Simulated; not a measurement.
**Slab bands of antimonene, 3 layers**

Aim: the slab bands of antimonene, 3 layers, with their weight on the outer layers.

Method: plane-wave DFT, LDA, built-in PAW, in the first sound run; inputs show where later runs differ.

### Step 1. The structure

The cell holds 6 atoms: 6 Sb. Its edges and angles: a = 4.120 Å, b = 4.120 Å, c = 28.950 Å, α = 90.0°, β = 90.0°, γ = 120.0°. Regions: layer 1: antimonene, 2 atoms (2 Sb); layer 2: antimonene, 2 atoms (2 Sb); layer 3: antimonene, 2 atoms (2 Sb). Vacuum lies along c.

Structure file:

```cif
data_structure
_symmetry_space_group_name_H-M 'P 1'
_symmetry_Int_Tables_number 1
_cell_length_a 4.1200
_cell_length_b 4.1200
_cell_length_c 28.9500
_cell_angle_alpha 90.000
_cell_angle_beta 90.000
_cell_angle_gamma 120.000
_cell_volume 425.57
loop_
_atom_site_label
_atom_site_type_symbol
_atom_site_fract_x
_atom_site_fract_y
_atom_site_fract_z
_atom_site_occupancy
Sb1 Sb 0.66667 0.33333 0.31088 1
Sb2 Sb 0.33333 0.66667 0.36788 1
Sb3 Sb 0.00000 0.00000 0.47150 1
Sb4 Sb 0.66667 0.33333 0.52850 1
Sb5 Sb 0.33333 0.66667 0.63212 1
Sb6 Sb 0.00000 0.00000 0.68912 1
```

### Step 2. Relaxation

The structure is relaxed first, because levels and dipoles at a surface follow the positions of the outer atoms.

Contents of input.yaml:

```yaml
crystal:
  lattice:
    - [4.12, 0.0, 0.0]
    - [-2.06, 3.5680246636, 0.0]
    - [0.0, 0.0, 28.95]
  atoms:
    - { symbol: Sb, position: [0.6666666667, 0.3333333333, 0.310880829] }
    - { symbol: Sb, position: [0.3333333333, 0.6666666667, 0.3678756477] }
    - { symbol: Sb, position: [0.0, 0.0, 0.4715025907] }
    - { symbol: Sb, position: [0.6666666667, 0.3333333333, 0.5284974093] }
    - { symbol: Sb, position: [0.3333333333, 0.6666666667, 0.6321243523] }
    - { symbol: Sb, position: [0.0, 0.0, 0.689119171] }
kpoints:
  mp_grid: { grid: [12, 12, 1] }
hamiltonian:
  xc: lda
scf:
  occupations: { method: fermi_dirac, width: 0.1 }
  convergence: { dr2_threshold: 1.0e-08 }
efield:
  axis: 3
  dipole_correction: true
  ramp_position: 0.97
  ramp_width: 0.06
relax:
  f_tol: 0.01
  max_steps: 60
output:
  write_potential: true
  write_density: true
  volumetric_format: npy
```

Started as:

```
dft run input.yaml --threads 4 --pin off --max-ram 6144MiB --backend cpu --events-out ev --progress --plain --runs-dir out
```

Numbers of over 12 decimals in the logs are rounded to 6 here.

What it wrote:

```text
Engine: dft, aarch64-unknown-linux-gnu
Pseudopotentials: kind: paw
Pseudopotential: Sb, paw, valence charge 15, recommended cutoff 420 eV (normal), Sb.paw
Functional definition: SPW92
  exchange = slater_x
  correlation = pw_c
Crystal: 6 atoms, lattice volume = 425.573 Å³
Basis set: ecut = 420 eV, 8233 PW (Γ)
Bands: 54, of which v1, the nominal top of the filled ones, is band 45 counted from 1 (44 counted from 0)
Symmetry: 6 space group operations
k-points: 19 of 144 (time reversal used)
Non-local potential: Sb, projectors of the file, l = 0: 2, l = 1: 2, l = 2: 2, l = 3: 2
PAW form: soft (Blöchl's): semilocal exchange-correlation on the pseudo side does not see the compensation charge
PAW frozen core: Sb, regenerated for the run's functional, and the local potential with it (the file was generated under x = pbe(κ = 0.804, μ = 0.219515), c = pbe(β = 0.066725))
PAW one-centre angular grid: Sb, 590 points (default); XC on 64 Gauss nodes
Initial density: superposition of atomic densities (neutral atoms: chi_scale 0, normalization atom), corrected by the library's trained network
Initial wavefunctions: pseudopotential atomic-orbital guess
Functional: x = slater, c = lda
SCF iter   1: F=—  HF=-38013.915043 eV  |F-HF|=—  |Δ(HF+E_count)|=         —  Δρ=4.23e-3  dr2=3.62e-2  ethr=1.77e-3  p=-0.000 e·Å  D=-5.25e-14 V/Å  ΔV_dip=0.00 eV  dr2_dipole=1.53e-8  V_vac-E_F(+/−)=4.42/4.42 eV  ⟨swp⟩=10.2  Hψ=4623  notcnv=0
efield: sawtooth ramp at fractional position 0.9700 (set: `efield.ramp_position`, or a place that a band, a saddle search or an elastic batch's reference lends), width 0.0600; the density the first Hamiltonian is built on has a dipole p = -0.000 e·Å; the dipole correction subtracts the counter field D = -5.25e-14 V/Å, which shifts the + side's vacuum level by +0.00 eV against the − side's; the planar-averaged density in the ramp window peaks in size at 4.0e-6 e/Å³
preconditioner: auto → LDOS  [metal: Δε(μ)=0.044 eV  Ē_g=7.365 eV  σ=0.100 eV  W_gap=0.11  n_scr=84 (ndim 8)  ℏωp=9.9 eV  f_vac=0.501  D(μ)=1.14/eV (n_scr^D=6)  β→1.0]
SCF iter   2: F=—  HF=-38013.909699 eV  |F-HF|=—  |Δ(HF+E_count)|=   5.34e-3  Δρ=1.47e-3  dr2=2.10e-2  ethr=4.02e-5  p=-0.000 e·Å  D=-2.36e-5 V/Å  ΔV_dip=0.00 eV  dr2_dipole=4.22e-8  V_vac-E_F(+/−)=4.22/4.21 eV  ⟨swp⟩=2.0  Hψ=2161  notcnv=0
SCF iter   3: F=—  HF=-38013.906123 eV  |F-HF|=—  |Δ(HF+E_count)|=   3.58e-3  Δρ=5.93e-4  dr2=1.25e-2  ethr=2.33e-5  p=0.000 e·Å  D=3.88e-6 V/Å  ΔV_dip=-0.00 eV  dr2_dipole=1.04e-8  V_vac-E_F(+/−)=4.30/4.30 eV  ⟨swp⟩=2.1  Hψ=1866  notcnv=0
SCF iter   4: F=—  HF=-38013.904838 eV  |F-HF|=—  |Δ(HF+E_count)|=   1.28e-3  Δρ=2.40e-4  dr2=6.90e-4  ethr=1.39e-5  p=-0.000 e·Å  D=-1.00e-6 V/Å  ΔV_dip=0.00 eV  dr2_dipole=1.77e-10  V_vac-E_F(+/−)=4.27/4.27 eV  ⟨swp⟩=1.8  Hψ=1070  notcnv=0
SCF iter   5: F=—  HF=-38013.904688 eV  |F-HF|=—  |Δ(HF+E_count)|=   1.50e-4  Δρ=4.64e-5  dr2=2.30e-5  ethr=7.66e-7  p=-0.000 e·Å  D=-1.09e-6 V/Å  ΔV_dip=0.00 eV  dr2_dipole=8.28e-11  V_vac-E_F(+/−)=4.27/4.27 eV  ⟨swp⟩=2.3  Hψ=1674  notcnv=0
SCF iter   6: F=—  HF=-38013.904688 eV  |F-HF|=—  |Δ(HF+E_count)|=   2.47e-7  Δρ=1.32e-5  dr2=1.68e-6  ethr=2.56e-8  p=-0.000 e·Å  D=-5.46e-7 V/Å  ΔV_dip=0.00 eV  dr2_dipole=4.82e-11  V_vac-E_F(+/−)=4.27/4.27 eV  ⟨swp⟩=3.0  Hψ=1931  notcnv=0
SCF iter   7: F=—  HF=-38013.904657 eV  |F-HF|=—  |Δ(HF+E_count)|=   3.05e-5  Δρ=1.84e-6  dr2=4.54e-8  ethr=1.87e-9  p=-0.000 e·Å  D=-1.01e-8 V/Å  ΔV_dip=0.00 eV  dr2_dipole=1.03e-12  V_vac-E_F(+/−)=4.27/4.27 eV  ⟨swp⟩=2.0  Hψ=1857  notcnv=0
SCF iter   8: F=-38013.904657 eV  HF=-38013.904657 eV  |F-HF|=3.01e-9  |Δ(HF+E_count)|=  4.51e-10  Δρ=5.16e-7  dr2=3.87e-9  ethr=1.11e-11  p=-0.000 e·Å  D=-1.88e-7 V/Å  ΔV_dip=0.00 eV  dr2_dipole=9.87e-12  V_vac-E_F(+/−)=4.27/4.27 eV  ⟨swp⟩=9.7  Hψ=6326  notcnv=0
SCF 1 converged in 8 iterations: F = -38013.904657 eV  dr2 = 3.87e-9
  greatest PAW one-centre occupation: 0.998 electrons in one spin orbital (limit 2), on the Sb atom at site 1 (counted from 0), in its partial waves of l = 2
relax step   1: F+E_penalty+E_count = -38013.90465745 eV  Δ(F+E_penalty+E_count) = +0.000e0 eV  max|allowed force component| = 6.356e-1 eV/Å  Δτ_max = 0.0000 Å  (8 SCF iters, accepted)
Initial density: handed on by an earlier stage of this run
Initial wavefunctions: those handed on with the density
iter 1 solved again at ethr=6.71e-5 eV; its pass at ethr=3.10e-3 eV (dr2=6.04e-2 eV) is discarded
SCF iter   1: F=—  HF=-38013.951670 eV  |F-HF|=—  |Δ(HF+E_count)|=         —  Δρ=3.80e-3  dr2=6.02e-2  ethr=6.71e-5  p=-0.000 e·Å  D=-1.88e-7 V/Å  ΔV_dip=0.00 eV  dr2_dipole=1.21e-11  V_vac-E_F(+/−)=4.15/4.15 eV  ⟨swp⟩=1.2  Hψ=4050  notcnv=0
efield: sawtooth ramp at fractional position 0.9700 (set: `efield.ramp_position`, or a place that a band, a saddle search or an elastic batch's reference lends), width 0.0600; the density the first Hamiltonian is built on has a dipole p = -0.000 e·Å; the dipole correction subtracts the counter field D = -1.88e-7 V/Å, which shifts the + side's vacuum level by +0.00 eV against the − side's; the planar-averaged density in the ramp window peaks in size at 1.0e-7 e/Å³
preconditioner: auto → LDOS  [metal: Δε(μ)=0.148 eV  Ē_g=7.633 eV  σ=0.100 eV  W_gap=0.32  n_scr=84 (ndim 8)  ℏωp=9.9 eV  f_vac=0.514  D(μ)=1.05/eV (n_scr^D=6)  β→1.0]
SCF iter   2: F=—  HF=-38013.943685 eV  |F-HF|=—  |Δ(HF+E_count)|=   7.98e-3  Δρ=1.89e-3  dr2=3.12e-2  ethr=6.69e-5  p=0.000 e·Å  D=6.91e-7 V/Å  ΔV_dip=-0.00 eV  dr2_dipole=1.15e-10  V_vac-E_F(+/−)=4.26/4.26 eV  ⟨swp⟩=2.4  Hψ=2263  notcnv=0
SCF iter   3: F=—  HF=-38013.934690 eV  |F-HF|=—  |Δ(HF+E_count)|=   8.99e-3  Δρ=5.78e-4  dr2=3.88e-3  ethr=3.46e-5  p=-0.000 e·Å  D=-8.45e-7 V/Å  ΔV_dip=0.00 eV  dr2_dipole=1.36e-10  V_vac-E_F(+/−)=4.26/4.26 eV  ⟨swp⟩=2.0  Hψ=1946  notcnv=0
SCF iter   4: F=—  HF=-38013.933922 eV  |F-HF|=—  |Δ(HF+E_count)|=   7.69e-4  Δρ=1.77e-4  dr2=5.17e-4  ethr=4.31e-6  p=0.000 e·Å  D=7.13e-7 V/Å  ΔV_dip=-0.00 eV  dr2_dipole=9.41e-11  V_vac-E_F(+/−)=4.26/4.26 eV  ⟨swp⟩=2.5  Hψ=1815  notcnv=0
SCF iter   5: F=—  HF=-38013.933828 eV  |F-HF|=—  |Δ(HF+E_count)|=   9.35e-5  Δρ=3.50e-5  dr2=4.47e-6  ethr=5.74e-7  p=-0.000 e·Å  D=-1.30e-7 V/Å  ΔV_dip=0.00 eV  dr2_dipole=2.99e-12  V_vac-E_F(+/−)=4.27/4.27 eV  ⟨swp⟩=2.0  Hψ=1491  notcnv=0
SCF iter   6: F=—  HF=-38013.933790 eV  |F-HF|=—  |Δ(HF+E_count)|=   3.84e-5  Δρ=7.61e-6  dr2=3.88e-7  ethr=4.96e-9  p=0.000 e·Å  D=1.57e-7 V/Å  ΔV_dip=-0.00 eV  dr2_dipole=5.93e-12  V_vac-E_F(+/−)=4.27/4.27 eV  ⟨swp⟩=2.0  Hψ=1888  notcnv=0
[...]
SCF iter   6: F=—  HF=-38014.093469 eV  |F-HF|=—  |Δ(HF+E_count)|=   2.05e-6  Δρ=8.43e-6  dr2=4.98e-7  ethr=1.28e-8  p=0.000 e·Å  D=1.31e-7 V/Å  ΔV_dip=-0.00 eV  dr2_dipole=5.90e-12  V_vac-E_F(+/−)=4.23/4.23 eV  ⟨swp⟩=2.0  Hψ=1881  notcnv=0
SCF iter   7: F=—  HF=-38014.093436 eV  |F-HF|=—  |Δ(HF+E_count)|=   3.34e-5  Δρ=1.87e-6  dr2=1.77e-8  ethr=5.53e-10  p=-0.000 e·Å  D=-2.47e-7 V/Å  ΔV_dip=0.00 eV  dr2_dipole=1.22e-11  V_vac-E_F(+/−)=4.23/4.23 eV  ⟨swp⟩=3.0  Hψ=2066  notcnv=0
SCF iter   8: F=-38014.093436 eV  HF=-38014.093436 eV  |F-HF|=8.44e-10  |Δ(HF+E_count)|=   6.52e-9  Δρ=5.66e-7  dr2=2.00e-9  ethr=1.11e-11  p=0.000 e·Å  D=2.48e-7 V/Å  ΔV_dip=-0.00 eV  dr2_dipole=1.44e-11  V_vac-E_F(+/−)=4.23/4.23 eV  ⟨swp⟩=9.1  Hψ=6250  notcnv=0
SCF 3 converged in 8 iterations: F = -38014.093436 eV  dr2 = 2.00e-9
  greatest PAW one-centre occupation: 0.998 electrons in one spin orbital (limit 2), on the Sb atom at site 2 (counted from 0), in its partial waves of l = 2
relax step   3: F+E_penalty+E_count = -38014.09343602 eV  Δ(F+E_penalty+E_count) = -1.596e-1 eV  max|allowed force component| = 1.354e-1 eV/Å  Δτ_max = 0.1950 Å  (8 SCF iters, accepted)
[...]
relax step   4: F+E_penalty+E_count = -38014.18767290 eV  Δ(F+E_penalty+E_count) = -9.424e-2 eV  max|allowed force component| = 1.441e-1 eV/Å  Δτ_max = 0.1956 Å  (8 SCF iters, accepted)
[...]
relax step   5: F+E_penalty+E_count = -38014.25374916 eV  Δ(F+E_penalty+E_count) = -6.608e-2 eV  max|allowed force component| = 1.148e-1 eV/Å  Δτ_max = 0.2000 Å  (8 SCF iters, accepted)
[...]
relax step   6: F+E_penalty+E_count = -38014.26582592 eV  Δ(F+E_penalty+E_count) = -1.208e-2 eV  max|allowed force component| = 3.991e-2 eV/Å  Δτ_max = 0.1355 Å  (8 SCF iters, accepted)
SCF iter   1: F=—  HF=-38014.266646 eV  |F-HF|=—  |Δ(HF+E_count)|=         —  Δρ=4.34e-4  dr2=5.38e-4  ethr=6.27e-6  p=0.000 e·Å  D=1.33e-7 V/Å  ΔV_dip=-0.00 eV  dr2_dipole=6.47e-12  V_vac-E_F(+/−)=4.23/4.23 eV  ⟨swp⟩=3.3  Hψ=2503  notcnv=0  defer=1
efield: sawtooth ramp at fractional position 0.9700 (set: `efield.ramp_position`, or a place that a band, a saddle search or an elastic batch's reference lends), width 0.0600; the density the first Hamiltonian is built on has a dipole p = 0.000 e·Å; the dipole correction subtracts the counter field D = 1.33e-7 V/Å, which shifts the + side's vacuum level by -0.00 eV against the − side's; the planar-averaged density in the ramp window peaks in size at 4.2e-8 e/Å³
preconditioner: auto → LDOS  [metal: Δε(μ)=0.028 eV  Ē_g=7.900 eV  σ=0.100 eV  W_gap=0.07  n_scr=84 (ndim 8)  ℏωp=9.9 eV  f_vac=0.555  D(μ)=1.08/eV (n_scr^D=6)  β→1.0]
SCF iter   2: F=—  HF=-38014.266603 eV  |F-HF|=—  |Δ(HF+E_count)|=   4.36e-5  Δρ=1.36e-4  dr2=3.09e-4  ethr=5.98e-7  p=-0.000 e·Å  D=-1.36e-7 V/Å  ΔV_dip=0.00 eV  dr2_dipole=1.22e-11  V_vac-E_F(+/−)=4.24/4.24 eV  ⟨swp⟩=2.0  Hψ=2029  notcnv=0  defer=1
SCF iter   3: F=—  HF=-38014.266555 eV  |F-HF|=—  |Δ(HF+E_count)|=   4.74e-5  Δρ=6.23e-5  dr2=1.11e-4  ethr=3.43e-7  p=0.000 e·Å  D=4.21e-8 V/Å  ΔV_dip=-0.00 eV  dr2_dipole=3.53e-12  V_vac-E_F(+/−)=4.23/4.23 eV  ⟨swp⟩=3.1  Hψ=2108  notcnv=0  defer=1
SCF iter   4: F=—  HF=-38014.266546 eV  |F-HF|=—  |Δ(HF+E_count)|=   9.79e-6  Δρ=2.47e-5  dr2=4.03e-6  ethr=1.23e-7  p=0.000 e·Å  D=2.71e-9 V/Å  ΔV_dip=-0.00 eV  dr2_dipole=3.37e-13  V_vac-E_F(+/−)=4.23/4.23 eV  ⟨swp⟩=1.9  Hψ=1091  notcnv=0  defer=1
SCF iter   5: F=—  HF=-38014.266508 eV  |F-HF|=—  |Δ(HF+E_count)|=   3.73e-5  Δρ=4.63e-6  dr2=1.42e-7  ethr=4.48e-9  p=-0.000 e·Å  D=-2.34e-8 V/Å  ΔV_dip=0.00 eV  dr2_dipole=1.96e-13  V_vac-E_F(+/−)=4.23/4.23 eV  ⟨swp⟩=2.1  Hψ=1897  notcnv=0  defer=1
SCF iter   6: F=-38014.266508 eV  HF=-38014.266508 eV  |F-HF|=2.59e-9  |Δ(HF+E_count)|=   2.26e-8  Δρ=9.91e-7  dr2=8.64e-9  ethr=1.11e-11  p=-0.000 e·Å  D=-7.76e-10 V/Å  ΔV_dip=0.00 eV  dr2_dipole=6.25e-14  V_vac-E_F(+/−)=4.23/4.23 eV  ⟨swp⟩=8.0  Hψ=7328  notcnv=0
SCF 7 converged in 6 iterations: F = -38014.266508 eV  dr2 = 8.64e-9
relax step   7: F+E_penalty+E_count = -38014.26650830 eV  Δ(F+E_penalty+E_count) = -6.824e-4 eV  max|allowed force component| = 2.162e-3 eV/Å  Δτ_max = 0.0191 Å  (6 SCF iters, accepted)
NSCF: frozen V_eff on 19 k-points
the band table was solved once a step of the walk had ended and its energy, with any forces and stress, was formed, with the checks that follow a solve (4551 applications of the Hamiltonian). They found nothing against the state; the energy, forces and stress were not computed again (output.eigenvalues in the input reference)
WARN: The output density's exchange-correlation potential varies sharply where the density is thin. Do not read a vacuum level from v_tot or v_xc, or from such a field of the output density. On a cell that repeats whose density bears no net charge and no dipole along the vacuum's axis use v_es (v_loc + v_h of the components); under efield.dipole_correction with no amplitude use v_es + v_field, which holds any externa [...]
SCF converged after 6 iterations
Free energy (F): -38014.266508 eV
Harris-Foulkes:  -38014.266508 eV  (|F-HF|=2.59e-9)
Internal energy: -38014.228426 eV  (E = F + TS)
E sigma→0 (E₀):  -38014.247467 eV
Entropy (-TS):   -0.038083 eV (-6.347 meV/atom)
Fermi energy:    1.780384 eV
Dipole field:    D = -0.000000 V/Å  (p = -0.000001 e·Å, saw-weighted, corrected)
Work function:   Φ+ = 4.2324 eV   Φ− = 4.2324 eV
Levels:          The Fermi level and band energies are counted from a zero that moves with the ramp; work functions are not
--- Per-component energies (eV) ---
  E_band       = -1764.434393
  E_kinetic    = 1253.518406
  E_local      = -98110.199935  (includes V_loc(G=0)·N_el)
  E_nonlocal   = 2198.808457
  E_hartree    = 48225.355308
  E_xc         = -828.474082
  E_vxc        = -585.552055  (∫ρ·V_xc dr)
  E_paw        = -26559.693941  (= ΣΔE_a)
  E_vpaw       = -2971.729793  (= ΣTr[D̂ρ^β])
  E_aug_tail   = -0.000013  (compensation charges beyond the density's cutoff)
  E_efield     = 0.000000  (sawtooth field / dipole correction)
  E_vefield    = 0.000000  (∫n·V_field dr)
  E_ewald      = 35803.104433
  E_core_change = 3.352941  (= ΣΔE_core)
  E_smearing   = -0.038083  (= −TS)
  E_closure    = 0.000000  (closes the sum)
  Σ components = -38014.266508   (vs F -38014.266508, Δ=0.00e0)
--- Forces (eV/Å), atoms counted from 1 ---
  atom   1  Sb     0.00000000     0.00000000    -0.00146887
  atom   2  Sb     0.00000000    -0.00000000    -0.00216085
  atom   3  Sb    -0.00000000     0.00000000     0.00068104
  atom   4  Sb     0.00000000    -0.00000000    -0.00068182
  atom   5  Sb    -0.00000000     0.00000000     0.00216234
  atom   6  Sb    -0.00000000     0.00000000     0.00146819
  max |Σ_I F_I| component: 2.83e-8 eV/Å
--- Band table (eV; the first three rows and the last of 19) ---
  k-point 0: bands = [... 41 lower, 0.7469, 0.7469, 0.8216, 1.8030, 2.0512, 2.6144, 2.6144, 3.4800, ... 5 higher]
  k-point 1: bands = [... 41 lower, 0.3944, 0.7026, 1.3130, 1.8220, 2.4270, 2.7675, 2.9055, 3.1142, ... 5 higher]
  k-point 2: bands = [... 41 lower, 0.0067, 0.4690, 0.7085, 1.5217, 2.3611, 3.0267, 3.2001, 3.6002, ... 5 higher]
  k-point 18: bands = [... 41 lower, -1.6765, -0.5216, -0.5216, -0.3077, 2.5450, 2.5450, 2.9642, 4.3667, ... 5 higher]
--- Relaxed structure (7 steps of the walk, 7 accepted, 0 SCFs on fresh bases) ---
  F+E_penalty+E_count = -38014.26650830 eV   max|allowed force component| = 2.162e-3 eV/Å
  atoms:
    - { symbol: Sb, position: [0.666667, 0.333333, 0.339064] }
    - { symbol: Sb, position: [0.333333, 0.666667, 0.393477] }
    - { symbol: Sb, position: [1.0163581590658686e-18, 0, 0.472805] }
    - { symbol: Sb, position: [0.666667, 0.333333, 0.527195] }
    - { symbol: Sb, position: [0.333333, 0.666667, 0.606523] }
    - { symbol: Sb, position: [-2.1986219917859742e-17, 0, 0.660936] }
```

Run time: 57 s. Hardware: 4 threads of Arm Neoverse V2, shared host; peak memory 0.89 GiB.

The steps of the relaxation:

```tsv
step	energy less that of the first step (eV)	largest force component (eV/Å)
1	0.0000	0.6356
2	-0.0291	0.8517
3	-0.1888	0.1354
4	-0.2830	0.1441
5	-0.3491	0.1148
6	-0.3612	0.0399
7	-0.3619	0.0022
```

Forces are held to the 6 operations that the run works with; a distortion that breaks them can't arise in this run.

The atoms that moved most (Å):

```tsv
atom	dx	dy	dz	length
Sb6	0.000	0.000	-0.816	0.816
Sb1	0.000	0.000	0.816	0.816
Sb5	0.000	0.000	-0.741	0.741
Sb2	0.000	0.000	0.741	0.741
Sb3	0.000	0.000	0.038	0.038
Sb4	0.000	0.000	-0.038	0.038
```

The relaxed structure:

```xyz
6
Lattice="4.1200 0.0000 0.0000 -2.0600 3.5680 0.0000 0.0000 0.0000 28.9500" Properties=species:S:1:pos:R:3
Sb    2.0600    1.1893    9.8159
Sb    0.0000    2.3787   11.3912
Sb    0.0000    0.0000   13.6877
Sb    2.0600    1.1893   15.2623
Sb    0.0000    2.3787   17.5588
Sb    0.0000    0.0000   19.1341
```

Numbers from this step:

```yaml
energy_at_zero_smearing: -38014.2475 eV
work_function_upper_face: 4.232 eV
```

The relaxation took 7 steps and lowered the energy by 0.36 eV; the largest force on the free atoms ends at 0.0022 eV/Å.

The work function of the upper face is 4.23 eV.

(Continued in part 2 of 3.)

[Logs are printed without paths, hosts, clocks, repeated set-up lines and the standing remarks that a program may print on its own settings, such as how far it seeks lower states.]

[Hosts, paths, dates, database ids (printed as entryN), source tags and the programs' standing remarks are cut or masked in the printed files.]

[Maps of the electrostatic potential energy from the program leave out the sawtooth potential of an applied field or a dipole correction, so their vacuum need not be flat; planar profiles and work functions include it.]
